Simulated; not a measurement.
# Calculated records

Simulated STM of 1T-BiSBr, 3 layers, AA. The cell holds 9 atoms: 3 Br, 3 Bi and 3 S. Cell: a = 4.060 Å, b = 4.060 Å, c = 33.063 Å, α = 90.0°, β = 90.0°, γ = 120.0°. Vacuum lies along c. The calculation used plane-wave DFT, r2SCAN-D4, built-in PAW; Tersoff-Hamann images (and 1 further level or step), with cutoff 500 eV, 18×18×1 k-mesh, smearing width 0.05 eV, surface 1T-BiSBr, 3 layers, AA, biases (-0.8, -2, -3, 0.8, 2, 3) V, heights (3, 5) Å in one of its runs. The ionisation energy, upper face is 6.59 eV. The filled states, sample bias -2 V, setpoint the mean density at 3 Å are corrugation 0.58 Å, highest over S, the filled states, sample bias -2 V, setpoint the mean density at 5 Å are corrugation 0.20 Å, highest over S and the filled states, sample bias -3 V, setpoint the mean density at 3 Å are corrugation 0.56 Å, highest over S. The filled states, sample bias -3 V, setpoint the mean density at 5 Å are corrugation 0.20 Å, highest over S, the empty states, sample bias +2 V, setpoint the mean density at 3 Å are corrugation 0.27 Å, highest over S and the empty states, sample bias +2 V, setpoint the mean density at 5 Å are corrugation 0.12 Å, highest over S. The empty states, sample bias +3 V, setpoint the mean density at 3 Å are corrugation 0.31 Å, highest over S and the empty states, sample bias +3 V, setpoint the mean density at 5 Å are corrugation 0.11 Å, highest over S. It took 4 runs, 16 min in all on 4 threads of Arm Neoverse N1, shared host (the runs of this entry). The bright spots lie over S in the filled states and over S in the empty states, with corrugations from 0.11 to 0.58 Å. Between 3 and 5 Å the density falls as exp(−2κz) with κ from 1.08 to 1.52 Å⁻¹, so the current drops by a factor of 8.6 to 21 per ångström. The program's warnings: xc potential rough in thin density. Spin-orbit coupling is left out, which matters for the bands of elements this heavy.

```xyz
9
Lattice="4.0600 0.0000 0.0000 -2.0300 3.5160 0.0000 0.0000 0.0000 33.0632" Properties=species:S:1:pos:R:3
Br    2.0300    1.1720    8.5000
Bi    0.0000    0.0000   10.4518
S     0.0000    2.3440   11.8457
Br    2.0300    1.1720   14.8608
Bi    0.0000    0.0000   16.8107
S     0.0000    2.3440   18.2033
Br    2.0300    1.1720   21.2189
Bi    0.0000    0.0000   23.1692
S     0.0000    2.3440   24.5632
```

[Logs are printed without paths, hosts, clocks, repeated set-up lines and the standing remarks that a program may print on its own settings, such as how far it seeks lower states.]

[Hosts, paths, dates, database ids (printed as entryN), source tags and the programs' standing remarks are cut or masked in the printed files.]
